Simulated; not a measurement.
## Magnetic state of 1 ML Ni on Ru(0001), hcp site, 3 substrate layers from several starts

Does 1 ML Ni on Ru(0001), hcp site, 3 substrate layers prefer parallel or opposed moments?

Method: PBE; plane-wave spin-polarised DFT, collinear, PAW, relaxation of atoms; PAW set soft_1.

**1. The structure**

The cell holds 4 atoms: 3 Ru and 1 Ni. Its edges and angles: a = 2.706 Å, b = 2.706 Å, c = 20.351 Å, α = 90.0°, β = 90.0°, γ = 120.0°. pseudomorphic film on the measured substrate lattice, hard-sphere layer spacings, unrelaxed, 14 A of vacuum. Vacuum lies along c.

**2. Coarse relaxation**

The free atoms are relaxed at fixed cell.

The input, input.yaml:

```yaml
crystal:
  lattice:
    - [2.7058, 0.0, 0.0]
    - [-1.3529, 2.343292, 0.0]
    - [0.0, 0.0, 20.351364]
  atoms:
    - { symbol: Ru, position: [0.0, 0.0, 0.343957] }
    - { symbol: Ru, position: [0.666667, 0.333333, 0.449157] }
    - { symbol: Ru, position: [0.0, 0.0, 0.554356] }
    - { symbol: Ni, position: [0.666667, 0.333333, 0.656043], spin: 1.0 }
magnetization:
  spin_polarized: true
kpoints:
  mp_grid: { grid: [10, 10, 1] }
hamiltonian:
  xc: pbe
  pseudopotentials: { kind: paw, paw: { folder: soft_1 } }
scf:
  occupations: { method: fermi_dirac, width: 0.1 }
  lower_state_search: "off"
relax:
  adjacent_minimum: "off"
  f_tol: 0.05
  max_steps: 40
```

Started as:

```sh
dft run input.yaml --threads 4 --pin off --max-ram 8192MiB --backend cpu --events-out ev --progress --plain --runs-dir out
```

Numbers of over 12 decimals in the logs are rounded to 6 here.

The program printed:

```text
Warning: the atoms were moved onto the symmetric positions of the space group found under crystal.symmetry.tolerance 1.0e-5 (fractional; no operation is sought that the atoms, as they stand in a round, miss by more than twice it, and no atom is moved by as much as it), and the run uses the moved positions. Before a round's move an operation carried an atom to 1.35e-6 Å from where it should land, the largest such dist [...]
Engine: dft, aarch64-unknown-linux-gnu
Pseudopotentials: kind: paw
Pseudopotential: Ru, paw, valence charge 16, recommended cutoff 420 eV (normal), soft_1/Ru.paw
Pseudopotential: Ni, paw, valence charge 18, recommended cutoff 420 eV (normal), soft_1/Ni.paw
Functional definition: PBE
  parameter kappa = 0.804
  parameter beta = 0.066725
  exchange = pbe_x(kappa = kappa, mu = beta*pi^2/3)
  correlation = pbe_c(beta = beta)
Crystal: 4 atoms, lattice volume = 129.037 Å³
Basis set: ecut = 420 eV, 2559 PW (Γ), exchange–correlation on 40×40×288 points (8 copies of the dense FFT grid, shifted against one another)
Bands: 41, of which v1, the nominal top of the filled ones, is band 33 counted from 1 (32 counted from 0)
Symmetry: 6 space group operations
Space group: P3m1 (ITA 156), of the structure as read, at distance tolerance 5.1e-5 Å
Magnetic group: BNS 156.49 (UNI 1279), of the structure as read, at distance tolerance 5.1e-5 Å
k-points: 14 of 100 (time reversal used)
Non-local potential: Ru, projectors of the file, l = 0: 3, l = 1: 2, l = 2: 2, l = 3: 1
Non-local potential: Ni, projectors of the file, l = 0: 3, l = 1: 2, l = 2: 3, l = 3: 1
PAW form: soft (Blöchl's): semilocal exchange-correlation on the pseudo side does not see the compensation charge
PAW one-centre angular grid: Ru, 590 points (default); XC on 64 Gauss nodes
PAW one-centre angular grid: Ni, 590 points (default); XC on 64 Gauss nodes
Initial density: superposition of atomic densities (neutral atoms: chi_scale 0, normalization atom)
Starting moments: Σ|m| = 1 μB on 1 of 4 sites
Initial wavefunctions: pseudopotential atomic-orbital guess
Functional: x = pbe(κ = 0.804, μ = 0.219515), c = pbe(β = 0.066725)
SCF iter   1: F=—  HF=-23478.673986 eV  |F-HF|=—  |Δ(HF+E_count)|=         —  Δρ=1.08e-1 (↑5.06e-2 ↓1.08e-1)  dr2=8.78e1  dr2_m=1.58e0  M=0.122 μB ∫|m|=0.139 μB  β_m=0.30  ethr=3.10e-3  ⟨swp⟩=8.4  Hψ=5235  notcnv=0
preconditioner: auto → LDOS  [metal: Δε(μ)=0.020 eV  Ē_g=6.042 eV  σ=0.100 eV  W_gap=0.05  n_scr=14 (ndim 8)  ℏωp=19.1 eV  f_vac=0.517  D(μ)=3.36/eV (n_scr^D=14)]
spin=Collinear: LDOS preconditioning applied to the charge; magnetization (m = ρ↑ − ρ↓) channel mixes plain (no charge-response kernel on spin).
SCF iter   2: F=—  HF=-23474.865162 eV  |F-HF|=—  |Δ(HF+E_count)|=    3.81e0  Δρ=3.21e-2 (↑3.21e-2 ↓2.23e-2)  dr2=1.09e1  dr2_m=1.31e-1  M=0.373 μB ∫|m|=0.508 μB  β_m=0.30  ethr=3.10e-3  ⟨swp⟩=3.3  Hψ=2773  notcnv=0  defer=4
SCF iter   3: F=—  HF=-23474.022015 eV  |F-HF|=—  |Δ(HF+E_count)|=   8.43e-1  Δρ=9.92e-3 (↑9.92e-3 ↓8.52e-3)  dr2=5.00e-1  dr2_m=1.20e-2  M=0.477 μB ∫|m|=0.621 μB  β_m=0.30  ethr=3.10e-3  ⟨swp⟩=2.5  Hψ=2352  notcnv=0  defer=4
SCF iter   4: F=—  HF=-23473.984959 eV  |F-HF|=—  |Δ(HF+E_count)|=   3.71e-2  Δρ=7.06e-3 (↑7.06e-3 ↓5.81e-3)  dr2=1.78e-1  dr2_m=1.05e-2  M=0.464 μB ∫|m|=0.614 μB  β_m=0.30  ethr=7.58e-4  ⟨swp⟩=2.0  Hψ=1555  notcnv=0  defer=4
SCF iter   5: F=—  HF=-23473.978484 eV  |F-HF|=—  |Δ(HF+E_count)|=   6.48e-3  Δρ=3.17e-3 (↑3.17e-3 ↓2.83e-3)  dr2=3.36e-2  dr2_m=6.19e-3  M=0.462 μB ∫|m|=0.619 μB  β_m=0.30  ethr=2.70e-4  ⟨swp⟩=2.0  Hψ=1830  notcnv=0  defer=4
SCF iter   6: F=—  HF=-23473.982962 eV  |F-HF|=—  |Δ(HF+E_count)|=   4.48e-3  Δρ=5.54e-3 (↑2.07e-3 ↓5.54e-3)  dr2=1.10e-1  dr2_m=1.45e-2  M=0.417 μB ∫|m|=0.579 μB  β_m=0.30  ethr=5.10e-5  ⟨swp⟩=2.4  Hψ=2106  notcnv=0  defer=4
[...]
spin-set hold released at iteration 9 (site moments contracting): the magnetisation degrees of freedom join the quasi-Newton model from the next iteration; the mixer history was flushed
SCF iter  10: F=—  HF=-23473.984116 eV  |F-HF|=—  |Δ(HF+E_count)|=   2.02e-4  Δρ=1.03e-3 (↑9.00e-4 ↓1.03e-3)  dr2=7.17e-5  dr2_m=1.09e-3  M=0.427 μB ∫|m|=0.610 μB  β_m=0.65  ethr=3.30e-7  ⟨swp⟩=1.6  Hψ=1263  notcnv=0  defer=4
SCF iter  11: F=—  HF=-23473.984433 eV  |F-HF|=—  |Δ(HF+E_count)|=   3.18e-4  Δρ=1.11e-3 (↑6.75e-4 ↓1.11e-3)  dr2=8.45e-4  dr2_m=9.41e-4  M=0.417 μB ∫|m|=0.599 μB  β_m=0.13  ethr=9.47e-8  ⟨swp⟩=5.0  Hψ=4004  notcnv=0
SCF iter  12: F=—  HF=-23473.984468 eV  |F-HF|=—  |Δ(HF+E_count)|=   3.43e-5  Δρ=7.71e-4 (↑5.52e-4 ↓7.71e-4)  dr2=1.82e-4  dr2_m=5.07e-4  M=0.413 μB ∫|m|=0.593 μB  β_m=0.46  ethr=1.09e-7  ⟨swp⟩=2.0  Hψ=1488  notcnv=0  defer=4
SCF iter  13: F=—  HF=-23473.984685 eV  |F-HF|=—  |Δ(HF+E_count)|=   2.18e-4  Δρ=2.36e-4 (↑1.12e-4 ↓2.36e-4)  dr2=9.26e-5  dr2_m=2.94e-5  M=0.392 μB ∫|m|=0.563 μB  β_m=0.58  ethr=1.09e-7  ⟨swp⟩=3.0  Hψ=2210  notcnv=0  defer=4
SCF iter  14: F=—  HF=-23473.984743 eV  |F-HF|=—  |Δ(HF+E_count)|=   5.72e-5  Δρ=1.04e-4 (↑5.31e-5 ↓1.04e-4)  dr2=3.28e-5  dr2_m=4.20e-6  M=0.385 μB ∫|m|=0.551 μB  β_m=0.66  ethr=9.47e-8  ⟨swp⟩=4.9  Hψ=3813  notcnv=0
iter 15 did not close the SCF: its close was put off for a magnetic moment that had not settled (scf_convergence_deferred on its scf_iter line)
SCF iter  15: F=-23473.984759 eV  HF=-23473.984759 eV  |F-HF|=5.52e-7  |Δ(HF+E_count)|=   1.66e-5  Δρ=3.39e-5 (↑3.30e-5 ↓3.39e-5)  dr2=2.37e-6  dr2_m=1.09e-6  M=0.382 μB ∫|m|=0.547 μB  β_m=0.70  ethr=4.97e-8  ⟨swp⟩=4.0  Hψ=3453  notcnv=0
SCF iter  16: F=-23473.984761 eV  HF=-23473.984760 eV  |F-HF|=1.04e-6  |Δ(HF+E_count)|=   4.40e-7  Δρ=1.78e-5 (↑1.78e-5 ↓1.73e-5)  dr2=3.57e-7  dr2_m=2.75e-7  M=0.381 μB ∫|m|=0.543 μB  ethr=3.59e-9  ⟨swp⟩=1.8  Hψ=3336  notcnv=0
SCF 1 converged in 16 iterations: F = -23473.984761 eV  dr2 = 3.57e-7
[...]
relax step   1: F+E_penalty+E_count = -23473.98476080 eV  Δ(F+E_penalty+E_count) = +0.000e0 eV  max|allowed force component| = 6.282e-1 eV/Å  Δτ_max = 0.0000 Å  (16 SCF iters, dr2 threshold 6.25e-5 eV, accepted)
[...]
relax step   2: F+E_penalty+E_count = -23474.00033032 eV  Δ(F+E_penalty+E_count) = -1.557e-2 eV  max|allowed force component| = 5.754e-1 eV/Å  Δτ_max = 0.1275 Å  (12 SCF iters, dr2 threshold 2.47e-5 eV, accepted)
[...]
relax step   4: F+E_penalty+E_count = -23474.02354570 eV  Δ(F+E_penalty+E_count) = -5.069e-4 eV  max|allowed force component| = 1.063e-2 eV/Å  Δτ_max = 0.0062 Å  (12 SCF iters, accepted)
SCF converged after 12 iterations
Magnetization: 0.2822 μB (33.1411 up, 32.8589 down)
Absolute magnetization: 0.3959 μB (∫|ρ↑−ρ↓|, with the PAW one-centre terms)
Spin contamination: 0.0216 ħ² per cell (⟨S²⟩ above its minimum at these occupations)
Per-site moments (μB) at R_I (Å): [(-0.016390, 1.072541), (-0.020127, 1.072541), (0.045201, 1.049996), (0.283432, 1.049996)]
Free energy (F): -23474.023546 eV
Harris-Foulkes:  -23474.023546 eV  (|F-HF|=1.15e-8)
Internal energy: -23473.855984 eV  (E = F + TS)
E sigma→0 (E₀):  -23473.939765 eV
Entropy (-TS):   -0.167562 eV (-41.890 meV/atom)
Fermi energy:    6.018269 eV
--- Per-component energies (eV) ---
  E_band       = -1489.179750
  E_kinetic    = 1715.230322
  E_local      = -82139.304156  (includes V_loc(G=0)·N_el)
  E_nonlocal   = 1124.705832
  E_hartree    = 40029.248459
  E_xc         = -619.135504
  E_vxc        = -785.415964  (∫ρ·V_xc dr)
  E_paw        = -12164.479552  (= ΣΔE_a)
  E_vpaw       = -1462.897600  (= ΣTr[D̂ρ^β])
  E_aug_tail   = 0.002877  (compensation charges beyond the density's cutoff)
  E_ewald      = 28579.875738
  E_smearing   = -0.167562  (= −TS)
  E_closure    = -0.000000  (closes the sum)
  Σ components = -23474.023546   (vs F -23474.023546, Δ=0.00e0)
--- Forces (eV/Å), atoms counted from 1 ---
  atom   1  Ru     0.00000000     0.00000000     0.00618418
  atom   2  Ru     0.00000000     0.00000000    -0.01063748
  atom   3  Ru     0.00000000    -0.00000000     0.00514096
  atom   4  Ni    -0.00000000    -0.00000000    -0.00069923
  max |Σ_I F_I| component: 1.16e-5 eV/Å
--- Relaxed structure (4 steps of the walk, 4 accepted, 0 SCFs on fresh bases) ---
  F+E_penalty+E_count = -23474.02354570 eV   max|allowed force component| = 1.063e-2 eV/Å
  atoms:
    - { symbol: Ru, position: [-1.5346075823471974e-17, -1.8503699430566205e-17, 0.347738] }
    - { symbol: Ru, position: [0.666667, 0.333333, 0.449868] }
    - { symbol: Ru, position: [-1.9152955973784543e-17, -1.8503699430566208e-17, 0.553579] }
    - { symbol: Ni, position: [0.666667, 0.333333, 0.652328] }
```

Wall time 22 s (4 threads of Arm Neoverse V1, shared host); peak memory 0.48 GiB; 84 s of CPU time.

Step by step:

```csv
step,energy less that of the first step (eV),largest force component (eV/Å)
1,0.0000,0.6282
2,-0.0156,0.5754
3,-0.0383,0.1164
4,-0.0388,0.0106
```

Forces are held to the 6 operations that the run works with; a distortion that breaks them can't arise in this run.

The atoms that moved most (Å):

```csv
atom,dx,dy,dz,length
Ru1,0.000,0.000,0.077,0.077
Ni4,0.000,0.000,-0.076,0.076
Ru3,0.000,0.000,-0.016,0.016
Ru2,0.000,0.000,0.014,0.014
```

The relaxed structure:

```xyz
4
Lattice="2.7058 0.0000 0.0000 -1.3529 2.3433 0.0000 0.0000 0.0000 20.3514" Properties=species:S:1:pos:R:3
Ru    0.0000    0.0000    7.0770
Ru    1.3529    0.7811    9.1554
Ru    0.0000    0.0000   11.2661
Ni    1.3529    0.7811   13.2758
```

The relaxation ends 9.7 meV an atom lower, with a largest force component of 0.011 eV/Å.

**3. Relaxation**

Starting from the last geometry, the atoms are relaxed further.

input.yaml, the sections that differ from step 2:

```yaml
crystal:
  lattice:
    - [2.70580027, 0.0, 0.0]
    - [-1.35290013, 2.34329177, 0.0]
    - [0.0, 0.0, 20.351364]
  atoms:
    - { symbol: Ru, position: [0.0, 0.0, 0.34773843] }
    - { symbol: Ru, position: [0.66666667, 0.33333333, 0.44986804] }
    - { symbol: Ru, position: [0.0, 0.0, 0.55357852] }
    - { symbol: Ni, position: [0.66666667, 0.33333333, 0.65232801], spin: 1.0 }
kpoints:
  mp_grid: { grid: [16, 16, 1] }
relax:
  adjacent_minimum: "off"
  f_tol: 0.01
  max_steps: 60
# magnetization, hamiltonian, scf: as in step 2
```

The program printed:

```text
[...]
Crystal: 4 atoms, lattice volume = 129.037 Å³
Basis set: ecut = 420 eV, 2559 PW (Γ), exchange–correlation on 40×40×288 points (8 copies of the dense FFT grid, shifted against one another)
Bands: 41, of which v1, the nominal top of the filled ones, is band 33 counted from 1 (32 counted from 0)
Symmetry: 6 space group operations
[...]
k-points: 30 of 256 (time reversal used)
[...]
Starting moments: Σ|m| = 1 μB on 1 of 4 sites
[...]
SCF iter   1: F=—  HF=-23478.668192 eV  |F-HF|=—  |Δ(HF+E_count)|=         —  Δρ=1.08e-1 (↑4.99e-2 ↓1.08e-1)  dr2=8.59e1  dr2_m=1.57e0  M=0.122 μB ∫|m|=0.140 μB  β_m=0.30  ethr=3.10e-3  ⟨swp⟩=8.7  Hψ=11369  notcnv=0
[...]
SCF iter  18: F=—  HF=-23474.031671 eV  |F-HF|=—  |Δ(HF+E_count)|=   2.25e-5  Δρ=5.11e-4 (↑4.50e-4 ↓5.11e-4)  dr2=1.47e-5  dr2_m=2.73e-4  M=0.412 μB ∫|m|=0.552 μB  β_m=0.30  ethr=1.61e-9  ⟨swp⟩=2.9  Hψ=4490  notcnv=0  defer=9
[...]
spin-set hold released at iteration 18 (site moments' squared step at or under half its running peak, from the soft ceiling on): the magnetisation degrees of freedom join the quasi-Newton model from the next iteration; the mixer history was flushed
SCF iter  19: F=—  HF=-23474.031690 eV  |F-HF|=—  |Δ(HF+E_count)|=   1.90e-5  Δρ=5.24e-4 (↑4.06e-4 ↓5.24e-4)  dr2=5.87e-5  dr2_m=2.56e-4  M=0.410 μB ∫|m|=0.549 μB  β_m=0.65  ethr=1.61e-9  ⟨swp⟩=2.8  Hψ=4410  notcnv=0  defer=9
[...]
SCF iter  27: F=-23474.031822 eV  HF=-23474.031823 eV  |F-HF|=2.24e-8  |Δ(HF+E_count)|=   8.49e-8  Δρ=2.40e-6 (↑2.40e-6 ↓1.53e-6)  dr2=2.57e-8  dr2_m=2.13e-9  M=0.373 μB ∫|m|=0.492 μB  ethr=3.55e-10  ⟨swp⟩=2.0  Hψ=8336  notcnv=0
SCF 1 converged in 27 iterations: F = -23474.031822 eV  dr2 = 2.57e-8
[...]
relax step   1: F+E_penalty+E_count = -23474.03182250 eV  Δ(F+E_penalty+E_count) = +0.000e0 eV  max|allowed force component| = 4.563e-2 eV/Å  Δτ_max = 0.0000 Å  (27 SCF iters, dr2 threshold 2.50e-6 eV, accepted)
[...]
relax step   2: F+E_penalty+E_count = -23474.03190060 eV  Δ(F+E_penalty+E_count) = -7.810e-5 eV  max|allowed force component| = 1.240e-2 eV/Å  Δτ_max = 0.0020 Å  (10 SCF iters, dr2 threshold 1.30e-7 eV, accepted)
[...]
relax step   3: F+E_penalty+E_count = -23474.03191325 eV  Δ(F+E_penalty+E_count) = -1.265e-5 eV  max|allowed force component| = 2.324e-3 eV/Å  Δτ_max = 0.0021 Å  (10 SCF iters, accepted)
SCF converged after 10 iterations
Magnetization: 0.3813 μB (33.1907 up, 32.8093 down)
Absolute magnetization: 0.5039 μB (∫|ρ↑−ρ↓|, with the PAW one-centre terms)
[...]
Per-site moments (μB) at R_I (Å): [(-0.014138, 1.072646), (-0.022792, 1.072646), (0.064530, 1.051757), (0.362635, 1.051757)]
Free energy (F): -23474.031913 eV
[...]
Internal energy: -23473.871258 eV  (E = F + TS)
E sigma→0 (E₀):  -23473.951586 eV
Entropy (-TS):   -0.160655 eV (-40.164 meV/atom)
Fermi energy:    6.008571 eV
[...]
--- Forces (eV/Å), atoms counted from 1 ---
  atom   1  Ru    -0.00000000    -0.00000000     0.00217936
  atom   2  Ru    -0.00000000    -0.00000000     0.00093902
  atom   3  Ru     0.00000000     0.00000000    -0.00076389
  atom   4  Ni     0.00000000     0.00000000    -0.00231358
  max |Σ_I F_I| component: 4.09e-5 eV/Å
--- Relaxed structure (3 steps of the walk, 3 accepted, 0 SCFs on fresh bases) ---
  F+E_penalty+E_count = -23474.03191325 eV   max|allowed force component| = 2.324e-3 eV/Å
  atoms:
[...]
- { symbol: Ru, position: [0.666667, 0.333333, 0.449851] }
[...]
- { symbol: Ni, position: [0.666667, 0.333333, 0.652485] }
```

The job ended after 40 s (4 threads; peak memory 0.56 GiB).

No atom moved by 0.005 Å in the relaxation.

[end of part 1 of 2]

[Logs and program files are shortened in this print: banners, set-up blocks, solver, clock and traceback lines can be left out without a mark of their own.]

[Logs are printed without paths, hosts, clocks, repeated set-up lines and the standing remarks that a program may print on its own settings, such as how far it seeks lower states.]

[Hosts, paths, dates, database ids (printed as entryN), source tags and the programs' standing remarks are cut or masked in the printed files.]

[Where a cell is said to come from a database of computed structures, the database is the Materials Project.]
